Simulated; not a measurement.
## Simulated STM of Ag(110)-(2x1)-Si, hollow site

Aim: Tersoff-Hamann images and vacuum spectra of Ag(110)-(2x1)-Si, hollow site.

Program: an electronic-structure code. Level of theory: plane-wave DFT, PBE, built-in PAW, in the first sound run; inputs show where later runs differ. Results are calculated unless marked as measured.

## 1. The structure

The cell holds 11 atoms: 10 Ag and 1 Si. Cell: a = 4.090 Å, b = 5.784 Å, c = 23.521 Å, α = 90.0°, β = 90.0°, γ = 90.0°. Vacuum lies along c.

## 2. Relaxation

The structure is relaxed first, because levels and dipoles at a surface follow the positions of the outer atoms.

File input.yaml:

```yaml
crystal:
  lattice:
    - [4.09, 0.0, 0.0]
    - [0.0, 5.7841334701, 0.0]
    - [0.0, 0.0, 23.5208196312]
  atoms:
    - { symbol: Ag, position: [0.0, 0.0, 0.3613819643] }
    - { symbol: Ag, position: [0.0, 0.5, 0.3613819643] }
    - { symbol: Ag, position: [0.5, 0.25, 0.4228608324] }
    - { symbol: Ag, position: [0.5, 0.75, 0.4228608324] }
    - { symbol: Ag, position: [0.0, 0.0, 0.4843397005] }
    - { symbol: Ag, position: [0.0, 0.5, 0.4843397005] }
    - { symbol: Ag, position: [0.5, 0.25, 0.5458185686] }
    - { symbol: Ag, position: [0.5, 0.75, 0.5458185686] }
    - { symbol: Ag, position: [0.0, 0.0, 0.6072974367] }
    - { symbol: Ag, position: [0.0, 0.5, 0.6072974367] }
    - { symbol: Si, position: [0.5, 0.25, 0.6386180357] }
kpoints:
  mp_grid: { grid: [7, 5, 1] }
hamiltonian:
  xc: pbe
scf:
  occupations: { method: fermi_dirac, width: 0.1 }
  convergence: { dr2_threshold: 1.0e-08 }
efield:
  axis: 3
  dipole_correction: true
  ramp_position: 0.97
  ramp_width: 0.06
relax:
  f_tol: 0.015
  max_steps: 90
  constraints: [{ sites: [0, 1, 2, 3] }]
output:
  write_potential: true
  write_density: true
  volumetric_format: npy
```

On the command line:

```sh
dft run input.yaml --threads 4 --pin off --max-ram 6144MiB --backend cpu --events-out ev --progress --plain --runs-dir out
```

Numbers of over 12 decimals in the logs are rounded to 6 here.

What it wrote:

```text
Engine: dft, x86_64-unknown-linux-gnu
Pseudopotentials: kind: paw
Pseudopotential: Ag, paw, valence charge 19, recommended cutoff 420 eV (normal), Ag.paw
Pseudopotential: Si, paw, valence charge 4, recommended cutoff 420 eV (normal), Si.paw
Functional definition: PBE
  parameter kappa = 0.804
  parameter beta = 0.066725
  exchange = pbe_x(kappa = kappa, mu = beta*pi^2/3)
  correlation = pbe_c(beta = beta)
Crystal: 11 atoms, lattice volume = 556.435 Å³
Basis set: ecut = 420 eV, 10873 PW (Γ), exchange–correlation on 60×80×320 points (8 copies of the dense FFT grid, shifted against one another)
Bands: 117, of which v1, the nominal top of the filled ones, is band 97 counted from 1 (96 counted from 0)
Symmetry: 4 space group operations
Space group: Pmm2 (ITA 25), of the structure as read, at distance tolerance 8.2e-5 Å
k-points: 12 of 35
Non-local potential: Ag, projectors of the file, l = 0: 3, l = 1: 2, l = 2: 2, l = 3: 1
Non-local potential: Si, projectors of the file, l = 0: 2, l = 1: 2, l = 2: 2
PAW form: soft (Blöchl's): semilocal exchange-correlation on the pseudo side does not see the compensation charge
PAW one-centre angular grid: Ag, 590 points (default); XC on 64 Gauss nodes
PAW one-centre angular grid: Si, 110 points (default); XC on 64 Gauss nodes
Initial density: superposition of atomic densities (neutral atoms: chi_scale 0, normalization atom), corrected by the library's trained network
Initial wavefunctions: pseudopotential atomic-orbital guess
Functional: x = pbe(κ = 0.804, μ = 0.219515), c = pbe(β = 0.066725)
SCF iter   1: F=—  HF=-76537.486873 eV  |F-HF|=—  |Δ(HF+E_count)|=         —  Δρ=1.59e-3  dr2=8.03e-2  ethr=1.77e-3  p=-0.080 e·Å  D=-2.61e-2 V/Å  ΔV_dip=0.61 eV  dr2_dipole=2.15e-2  V_vac-E_F(+/−)=4.67/4.06 eV  ⟨swp⟩=8.2  Hψ=6043  notcnv=0  defer=39
efield: sawtooth ramp at fractional position 0.9700 (set: `efield.ramp_position`, or a place that a band, a saddle search or an elastic batch's reference lends), width 0.0600; the density the first Hamiltonian is built on has a dipole p = -0.080 e·Å; the dipole correction subtracts the counter field D = -2.61e-2 V/Å, which shifts the + side's vacuum level by +0.61 eV against the − side's; the planar-averaged density in the ramp window peaks in size at 5.5e-6 e/Å³
preconditioner: auto → LDOS  [metal: Δε(μ)=0.150 eV  Ē_g=8.801 eV  σ=0.100 eV  W_gap=0.35  n_scr=118 (ndim 8)  ℏωp=16.8 eV  f_vac=0.610  D(μ)=4.31/eV (n_scr^D=14)  β→1.0]
SCF iter   2: F=—  HF=-76537.503678 eV  |F-HF|=—  |Δ(HF+E_count)|=   1.68e-2  Δρ=1.25e-3  dr2=1.61e-2  ethr=4.14e-5  p=-0.060 e·Å  D=-1.94e-2 V/Å  ΔV_dip=0.46 eV  dr2_dipole=1.61e-3  V_vac-E_F(+/−)=4.76/4.31 eV  ⟨swp⟩=3.4  Hψ=3593  notcnv=0  defer=91
SCF iter   3: F=—  HF=-76537.501464 eV  |F-HF|=—  |Δ(HF+E_count)|=   2.21e-3  Δρ=6.13e-4  dr2=2.46e-3  ethr=8.31e-6  p=-0.062 e·Å  D=-2.03e-2 V/Å  ΔV_dip=0.48 eV  dr2_dipole=5.27e-5  V_vac-E_F(+/−)=4.76/4.28 eV  ⟨swp⟩=2.0  Hψ=2093  notcnv=0  defer=91
SCF iter   4: F=—  HF=-76537.500886 eV  |F-HF|=—  |Δ(HF+E_count)|=   5.78e-4  Δρ=1.69e-4  dr2=2.26e-4  ethr=1.27e-6  p=-0.061 e·Å  D=-1.99e-2 V/Å  ΔV_dip=0.47 eV  dr2_dipole=4.22e-7  V_vac-E_F(+/−)=4.77/4.30 eV  ⟨swp⟩=2.0  Hψ=2480  notcnv=0  defer=91
SCF iter   5: F=—  HF=-76537.500840 eV  |F-HF|=—  |Δ(HF+E_count)|=   4.66e-5  Δρ=4.95e-5  dr2=4.03e-5  ethr=1.16e-7  p=-0.061 e·Å  D=-1.99e-2 V/Å  ΔV_dip=0.47 eV  dr2_dipole=5.55e-6  V_vac-E_F(+/−)=4.78/4.31 eV  ⟨swp⟩=3.0  Hψ=2504  notcnv=0  defer=91
SCF iter   6: F=—  HF=-76537.500957 eV  |F-HF|=—  |Δ(HF+E_count)|=   1.17e-4  Δρ=2.16e-5  dr2=6.06e-6  ethr=2.08e-8  p=-0.062 e·Å  D=-2.00e-2 V/Å  ΔV_dip=0.47 eV  dr2_dipole=8.91e-7  V_vac-E_F(+/−)=4.78/4.31 eV  ⟨swp⟩=2.0  Hψ=2004  notcnv=0  defer=91
SCF iter   7: F=—  HF=-76537.501040 eV  |F-HF|=—  |Δ(HF+E_count)|=   8.30e-5  Δρ=5.91e-6  dr2=3.45e-7  ethr=3.12e-9  p=-0.062 e·Å  D=-2.01e-2 V/Å  ΔV_dip=0.47 eV  dr2_dipole=5.52e-8  V_vac-E_F(+/−)=4.78/4.31 eV  ⟨swp⟩=2.0  Hψ=2077  notcnv=0  defer=90
SCF iter   8: F=—  HF=-76537.501040 eV  |F-HF|=—  |Δ(HF+E_count)|=   1.82e-7  Δρ=2.88e-6  dr2=4.82e-8  ethr=1.78e-10  p=-0.062 e·Å  D=-2.01e-2 V/Å  ΔV_dip=0.47 eV  dr2_dipole=3.46e-9  V_vac-E_F(+/−)=4.78/4.31 eV  ⟨swp⟩=2.3  Hψ=2189  notcnv=0  defer=90
SCF iter   9: F=-76537.501040 eV  HF=-76537.501040 eV  |F-HF|=1.71e-8  |Δ(HF+E_count)|=   6.64e-8  Δρ=8.25e-7  dr2=6.26e-9  ethr=5.15e-12  p=-0.062 e·Å  D=-2.01e-2 V/Å  ΔV_dip=0.47 eV  dr2_dipole=1.18e-10  V_vac-E_F(+/−)=4.78/4.31 eV  ⟨swp⟩=9.0  Hψ=8973  notcnv=0
SCF 1 converged in 9 iterations: F = -76537.501040 eV  dr2 = 6.26e-9
  greatest PAW one-centre occupation: 1.000 electrons in one spin orbital (limit 2), on the Ag atom at site 6 (counted from 0), in its partial waves of l = 0
relax step   1: F+E_penalty+E_count = -76537.50104029 eV  Δ(F+E_penalty+E_count) = +0.000e0 eV  max|allowed force component| = 3.043e0 eV/Å  Δτ_max = 0.0000 Å  (9 SCF iters, accepted)
Initial density: handed on by an earlier stage of this run
Initial wavefunctions: those handed on with the density
iter 1 solved again at ethr=6.94e-5 eV; its pass at ethr=3.10e-3 eV (dr2=1.35e-1 eV) is discarded
SCF iter   1: F=—  HF=-76537.955539 eV  |F-HF|=—  |Δ(HF+E_count)|=         —  Δρ=4.93e-3  dr2=1.32e-1  ethr=6.94e-5  p=-0.062 e·Å  D=-2.01e-2 V/Å  ΔV_dip=0.47 eV  dr2_dipole=8.09e-5  V_vac-E_F(+/−)=4.81/4.34 eV  ⟨swp⟩=2.0  Hψ=5729  notcnv=0  defer=72
efield: sawtooth ramp at fractional position 0.9700 (set: `efield.ramp_position`, or a place that a band, a saddle search or an elastic batch's reference lends), width 0.0600; the density the first Hamiltonian is built on has a dipole p = -0.062 e·Å; the dipole correction subtracts the counter field D = -2.01e-2 V/Å, which shifts the + side's vacuum level by +0.47 eV against the − side's; the planar-averaged density in the ramp window peaks in size at 3.0e-7 e/Å³
preconditioner: auto → LDOS  [metal: Δε(μ)=0.166 eV  Ē_g=8.720 eV  σ=0.100 eV  W_gap=0.38  n_scr=118 (ndim 8)  ℏωp=16.8 eV  f_vac=0.603  D(μ)=4.28/eV (n_scr^D=14)  β→1.0]
SCF iter   2: F=—  HF=-76537.954993 eV  |F-HF|=—  |Δ(HF+E_count)|=   5.46e-4  Δρ=4.38e-3  dr2=1.85e-1  ethr=6.79e-5  p=-0.062 e·Å  D=-2.01e-2 V/Å  ΔV_dip=0.47 eV  dr2_dipole=2.10e-2  V_vac-E_F(+/−)=4.77/4.30 eV  ⟨swp⟩=2.0  Hψ=2638  notcnv=0  defer=72
SCF iter   3: F=—  HF=-76537.916287 eV  |F-HF|=—  |Δ(HF+E_count)|=   3.87e-2  Δρ=5.84e-4  dr2=4.09e-3  ethr=6.79e-5  p=-0.065 e·Å  D=-2.10e-2 V/Å  ΔV_dip=0.49 eV  dr2_dipole=1.21e-3  V_vac-E_F(+/−)=4.79/4.30 eV  ⟨swp⟩=2.0  Hψ=2514  notcnv=0  defer=72
[...]
SCF iter   7: F=—  HF=-76538.025488 eV  |F-HF|=—  |Δ(HF+E_count)|=   1.39e-4  Δρ=9.75e-6  dr2=4.86e-7  ethr=5.54e-9  p=-0.063 e·Å  D=-2.04e-2 V/Å  ΔV_dip=0.48 eV  dr2_dipole=2.40e-8  V_vac-E_F(+/−)=4.77/4.29 eV  ⟨swp⟩=2.0  Hψ=2563  notcnv=0  defer=90
SCF iter   8: F=—  HF=-76538.025488 eV  |F-HF|=—  |Δ(HF+E_count)|=   1.28e-7  Δρ=3.35e-6  dr2=6.67e-8  ethr=2.50e-10  p=-0.063 e·Å  D=-2.04e-2 V/Å  ΔV_dip=0.48 eV  dr2_dipole=7.42e-9  V_vac-E_F(+/−)=4.77/4.29 eV  ⟨swp⟩=2.1  Hψ=2498  notcnv=0  defer=90
SCF iter   9: F=-76538.025488 eV  HF=-76538.025488 eV  |F-HF|=3.59e-9  |Δ(HF+E_count)|=   1.03e-8  Δρ=1.04e-6  dr2=7.00e-9  ethr=5.15e-12  p=-0.063 e·Å  D=-2.04e-2 V/Å  ΔV_dip=0.48 eV  dr2_dipole=5.86e-10  V_vac-E_F(+/−)=4.77/4.29 eV  ⟨swp⟩=9.0  Hψ=8900  notcnv=0
SCF 3 converged in 9 iterations: F = -76538.025488 eV  dr2 = 7.00e-9
relax step   3: F+E_penalty+E_count = -76538.02548788 eV  Δ(F+E_penalty+E_count) = -1.092e-1 eV  max|allowed force component| = 1.490e-1 eV/Å  Δτ_max = 0.1991 Å  (9 SCF iters, accepted)
[...]
relax step   4: F+E_penalty+E_count = -76538.02684286 eV  Δ(F+E_penalty+E_count) = -1.355e-3 eV  max|allowed force component| = 1.175e-1 eV/Å  Δτ_max = 0.1098 Å  (8 SCF iters, accepted)
SCF iter   1: F=—  HF=-76538.032498 eV  |F-HF|=—  |Δ(HF+E_count)|=         —  Δρ=7.70e-4  dr2=3.17e-3  ethr=1.62e-5  p=-0.067 e·Å  D=-2.19e-2 V/Å  ΔV_dip=0.51 eV  dr2_dipole=3.76e-5  V_vac-E_F(+/−)=4.79/4.28 eV  ⟨swp⟩=3.2  Hψ=3047  notcnv=0  defer=95
efield: sawtooth ramp at fractional position 0.9700 (set: `efield.ramp_position`, or a place that a band, a saddle search or an elastic batch's reference lends), width 0.0600; the density the first Hamiltonian is built on has a dipole p = -0.067 e·Å; the dipole correction subtracts the counter field D = -2.19e-2 V/Å, which shifts the + side's vacuum level by +0.51 eV against the − side's; the planar-averaged density in the ramp window peaks in size at 4.8e-7 e/Å³
preconditioner: auto → LDOS  [metal: Δε(μ)=0.088 eV  Ē_g=8.615 eV  σ=0.100 eV  W_gap=0.21  n_scr=118 (ndim 8)  ℏωp=16.8 eV  f_vac=0.597  D(μ)=4.14/eV (n_scr^D=14)  β→1.0]
SCF iter   2: F=—  HF=-76538.032539 eV  |F-HF|=—  |Δ(HF+E_count)|=   4.13e-5  Δρ=6.72e-4  dr2=3.30e-3  ethr=1.63e-6  p=-0.066 e·Å  D=-2.16e-2 V/Å  ΔV_dip=0.51 eV  dr2_dipole=4.11e-10  V_vac-E_F(+/−)=4.80/4.29 eV  ⟨swp⟩=3.0  Hψ=2832  notcnv=0  defer=95
SCF iter   3: F=—  HF=-76538.031622 eV  |F-HF|=—  |Δ(HF+E_count)|=   9.17e-4  Δρ=8.69e-5  dr2=4.41e-5  ethr=1.63e-6  p=-0.066 e·Å  D=-2.15e-2 V/Å  ΔV_dip=0.51 eV  dr2_dipole=1.45e-7  V_vac-E_F(+/−)=4.79/4.29 eV  ⟨swp⟩=2.0  Hψ=2271  notcnv=0  defer=95
SCF iter   4: F=—  HF=-76538.031620 eV  |F-HF|=—  |Δ(HF+E_count)|=   1.75e-6  Δρ=6.09e-5  dr2=2.17e-5  ethr=2.27e-8  p=-0.066 e·Å  D=-2.15e-2 V/Å  ΔV_dip=0.51 eV  dr2_dipole=6.82e-7  V_vac-E_F(+/−)=4.79/4.29 eV  ⟨swp⟩=2.9  Hψ=2773  notcnv=0  defer=95
SCF iter   5: F=—  HF=-76538.031632 eV  |F-HF|=—  |Δ(HF+E_count)|=   1.17e-5  Δρ=1.14e-5  dr2=9.74e-7  ethr=1.12e-8  p=-0.066 e·Å  D=-2.15e-2 V/Å  ΔV_dip=0.51 eV  dr2_dipole=8.06e-8  V_vac-E_F(+/−)=4.79/4.29 eV  ⟨swp⟩=2.0  Hψ=2416  notcnv=0  defer=95
SCF iter   6: F=—  HF=-76538.031659 eV  |F-HF|=—  |Δ(HF+E_count)|=   2.78e-5  Δρ=3.97e-6  dr2=8.92e-8  ethr=5.02e-10  p=-0.066 e·Å  D=-2.15e-2 V/Å  ΔV_dip=0.50 eV  dr2_dipole=1.02e-8  V_vac-E_F(+/−)=4.79/4.29 eV  ⟨swp⟩=2.2  Hψ=2124  notcnv=0  defer=95
SCF iter   7: F=—  HF=-76538.031659 eV  |F-HF|=—  |Δ(HF+E_count)|=   1.29e-7  Δρ=1.64e-6  dr2=1.79e-8  ethr=4.60e-11  p=-0.066 e·Å  D=-2.15e-2 V/Å  ΔV_dip=0.50 eV  dr2_dipole=3.21e-9  V_vac-E_F(+/−)=4.79/4.29 eV  ⟨swp⟩=2.2  Hψ=2175  notcnv=0  defer=95
SCF iter   8: F=-76538.031659 eV  HF=-76538.031659 eV  |F-HF|=4.63e-9  |Δ(HF+E_count)|=   2.05e-8  Δρ=3.90e-7  dr2=9.03e-10  ethr=5.15e-12  p=-0.066 e·Å  D=-2.15e-2 V/Å  ΔV_dip=0.50 eV  dr2_dipole=9.25e-11  V_vac-E_F(+/−)=4.79/4.29 eV  ⟨swp⟩=8.3  Hψ=8326  notcnv=0
SCF 5 converged in 8 iterations: F = -76538.031659 eV  dr2 = 9.03e-10
relax step   5: F+E_penalty+E_count = -76538.03165946 eV  Δ(F+E_penalty+E_count) = -4.817e-3 eV  max|allowed force component| = 7.097e-3 eV/Å  Δτ_max = 0.0470 Å  (8 SCF iters, accepted)
NSCF: frozen V_eff on 12 k-points
the band table was solved once a step of the walk had ended and its energy, with any forces and stress, was formed, with the checks that follow a solve (7524 applications of the Hamiltonian). They found nothing against the state; the energy, forces and stress were not computed again (output.eigenvalues in the input reference)
SCF converged after 8 iterations
Free energy (F): -76538.031659 eV
Harris-Foulkes:  -76538.031659 eV  (|F-HF|=4.63e-9)
Internal energy: -76537.892241 eV  (E = F + TS)
E sigma→0 (E₀):  -76537.961950 eV
Entropy (-TS):   -0.139419 eV (-12.674 meV/atom)
Fermi energy:    2.604714 eV
Dipole field:    D = -0.021450 V/Å  (p = -0.065960 e·Å, saw-weighted, corrected)
Work function:   Φ+ = 4.7904 eV   Φ− = 4.2859 eV
Levels:          The Fermi level and band energies are counted from a zero that moves with the ramp; work functions are not
--- Per-component energies (eV) ---
  E_band       = -5134.042821
  E_kinetic    = 5306.012204
  E_local      = -279444.368606  (includes V_loc(G=0)·N_el)
  E_nonlocal   = 826.959592
  E_hartree    = 137342.596745
  E_xc         = -1897.671654
  E_vxc        = -2386.886004  (∫ρ·V_xc dr)
  E_paw        = -39533.824042  (= ΣΔE_a)
  E_vpaw       = -4120.183217  (= ΣTr[D̂ρ^β])
  E_aug_tail   = 0.003194  (compensation charges beyond the density's cutoff)
  E_efield     = 0.000707  (sawtooth field / dipole correction)
  E_vefield    = -0.768316  (∫n·V_field dr)
  E_ewald      = 100862.399620
  E_smearing   = -0.139419  (= −TS)
  E_closure    = 0.000000  (closes the sum)
  Σ components = -76538.031659   (vs F -76538.031659, Δ=0.00e0)
--- Forces (eV/Å), atoms counted from 1 ---
  atom   1  Ag     0.00000000     0.01934043     0.11704323
  atom   2  Ag     0.00000000    -0.01934043     0.11704323
  atom   3  Ag     0.00000000     0.00000000    -0.20178503
  atom   4  Ag     0.00000000     0.00000000    -0.04020744
  atom   5  Ag     0.00000000    -0.00019040    -0.00044912
  atom   6  Ag     0.00000000     0.00019040    -0.00044912
  atom   7  Ag     0.00000000     0.00000000     0.00709700
  atom   8  Ag     0.00000000     0.00000000     0.00173445
  atom   9  Ag     0.00000000     0.00637408     0.00157866
  atom  10  Ag     0.00000000    -0.00637408     0.00157866
  atom  11  Si     0.00000000     0.00000000    -0.00319019
  max |Σ_I F_I| component: 5.68e-6 eV/Å
--- Band table (eV; the first three rows and the last of 12) ---
  k-point 0: bands = [... 93 lower, 1.4083, 1.9559, 2.1183, 2.7201, 2.7767, 3.6251, 3.9166, 3.9429, ... 16 higher]
  k-point 1: bands = [... 93 lower, 0.5082, 1.0106, 1.6219, 2.6079, 3.5196, 3.8927, 4.0861, 4.7606, ... 16 higher]
  k-point 2: bands = [... 93 lower, -0.2416, 0.1887, 1.3905, 2.1899, 3.5604, 4.3535, 4.8384, 5.4254, ... 16 higher]
  k-point 11: bands = [... 93 lower, 0.7854, 1.2955, 1.6857, 1.8902, 2.4250, 2.7454, 3.2752, 3.6764, ... 16 higher]
--- Relaxed structure (5 steps of the walk, 5 accepted, 0 SCFs on fresh bases) ---
  F+E_penalty+E_count = -76538.03165946 eV   max|allowed force component| = 7.097e-3 eV/Å
  atoms:
    - { symbol: Ag, position: [0.0, 0.0, 0.361382] }
    - { symbol: Ag, position: [0.0, 0.500000, 0.361382] }
    - { symbol: Ag, position: [0.500000, 0.250000, 0.422861] }
    - { symbol: Ag, position: [0.500000, 0.750000, 0.422861] }
    - { symbol: Ag, position: [0.0, -0.00604552, 0.488288] }
    - { symbol: Ag, position: [0.0, 0.506046, 0.488288] }
    - { symbol: Ag, position: [0.500000, 0.250000, 0.545122] }
    - { symbol: Ag, position: [0.500000, 0.750000, 0.558554] }
    - { symbol: Ag, position: [0, 0.00191502, 0.619411] }
    - { symbol: Ag, position: [0, 0.498085, 0.619411] }
    - { symbol: Si, position: [0.500000, 0.250000, 0.652674] }
```

Run time: 47 s. Hardware: 4 threads of Intel Xeon 6975P-C (Granite Rapids), shared host; peak memory 1.8 GiB; 2.9 min of CPU time.

Step by step:

| step | energy less that of the first step (eV) | largest force component (eV/Å) |
| --- | --- | --- |
| 1 | 0.0000 | 3.0426 |
| 2 | -0.4153 | 1.1474 |
| 3 | -0.5244 | 0.1490 |
| 4 | -0.5258 | 0.1175 |
| 5 | -0.5306 | 0.0071 |

The run keeps the 4 symmetry operations that it works with, so distortions that break them were not tested.

The atoms that moved most (Å):

| atom | dx | dy | dz | length |
| --- | --- | --- | --- | --- |
| Si11 | 0.000 | 0.000 | 0.331 | 0.331 |
| Ag8 | 0.000 | 0.000 | 0.300 | 0.300 |
| Ag9 | 0.000 | 0.011 | 0.285 | 0.285 |
| Ag10 | 0.000 | -0.011 | 0.285 | 0.285 |
| Ag6 | 0.000 | 0.035 | 0.093 | 0.099 |
| Ag5 | 0.000 | -0.035 | 0.093 | 0.099 |
| Ag7 | 0.000 | 0.000 | -0.016 | 0.016 |

Numbers from this step:

| Quantity | Value |
| --- | --- |
| energy at zero smearing | -76537.9620 eV |
| work function, upper face | 4.790 eV |
| work function, lower face | 4.286 eV |
| dipole along the normal | -0.06596 e·Å |
| step between the vacuum levels | 0.5045 eV |

The relaxation took 5 steps and lowered the energy by 0.53 eV; the largest force on the free atoms ends at 0.0071 eV/Å.

The work function of the upper face is 4.79 eV.

(Part 1 of 3 ends here.)

[Logs are printed without paths, hosts, clocks, repeated set-up lines and the standing remarks that a program may print on its own settings, such as how far it seeks lower states.]

[Hosts, paths, dates, database ids (printed as entryN), source tags and the programs' standing remarks are cut or masked in the printed files.]
